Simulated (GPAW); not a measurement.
# H2 in line between two B chains: current against bias, fitted and tested on a withheld row

System: H2 in line between two B chains, 12 B and 2 H in the cell. Cell as run: a = 9.000, b = 9.000, c = 19.941 Å, angles 90.0, 90.0, 90.0°, 14 atoms. From the study “Ballistic transport through H2 in line between two B chains, cheap and dear”.

Method: GPAW LCAO, PAW setups; Landauer transmission from Green's functions with principal layers (ASE), zero bias; GPAW LCAO, PAW setups; Landauer transmission from Green's functions with principal layers (ASE), zero bias (GPAW 26.7.0). Settings shared by all rows: DZP basis, PBE, grid spacing 0.2 Å, smearing width 0.1 eV, energies (-2, 2, 0.05) eV, broadening 0.0001 eV, 1×1×4 SCF mesh, 18 k-points along the leads, period 6.2 Å, temperature 77 K. The geometry was built from estimated bond lengths and not relaxed, so the numbers describe this model structure. The currents use the zero-bias T(E) throughout, which holds only while the bias is small against the distance to the nearest feature.

Current through one cell, from the zero-bias transmission. not self-consistent under bias; the bias window is split evenly.

The table, with one value held back:

| bias (V) | current (μA) |
| --- | --- |
| 0.1 | 5.81 |
| 0.2 | 11.55 |
| 0.5 | 27.59 |
| 1 | ? |
| 1.5 | 59.76 |
| 2 | 68.78 |

**Question.** What current should the row at bias = 1 V hold? Fit a suitable law to the other rows.

**Law.** With a transmission fixed at zero bias and a window split evenly, the current is odd in the bias: the first term is the conductance and the next ones follow the change of the transmission across the window. In symbols, I = c1 V + c3 V³ + c5 V⁵, with current in μA.

**Fit.** Least squares on 5 rows gives c1 = 57.8699, c3 = -10.7708 and c5 = 1.2252.

| bias (V) | computed | fit | computed − fit |
| --- | --- | --- | --- |
| 0.1 | 5.81 | 5.776 | 0.034 |
| 0.2 | 11.55 | 11.488 | 0.062 |
| 0.5 | 27.59 | 27.627 | -0.037 |
| 1.5 | 59.76 | 59.757 | 0.003 |
| 2 | 68.78 | 68.780 | 0.000 |

In this fit the linear term is a conductance of 0.747 G₀ (G₀ = 77.48 μS).

**Prediction.** At bias = 1 V the law predicts 48.324 μA. The computed value is 47.38 μA, 0.944 below the prediction (2.0 % of it). The row lies between fitted rows, so this is an interpolation. The miss is 27 times the rms residual of the fit, 0.036.

Measured cost: 31 s on 1 thread of Arm Neoverse V2, shared host (GPAW, transmission, PBE, LCAO, B6H, 14 atoms, k-mesh 1×1×4, basis dzp, transverse mesh 1×1).

[Hosts, paths, dates, database ids (printed as entryN), source tags and the programs' standing remarks are cut or masked in the printed files.]
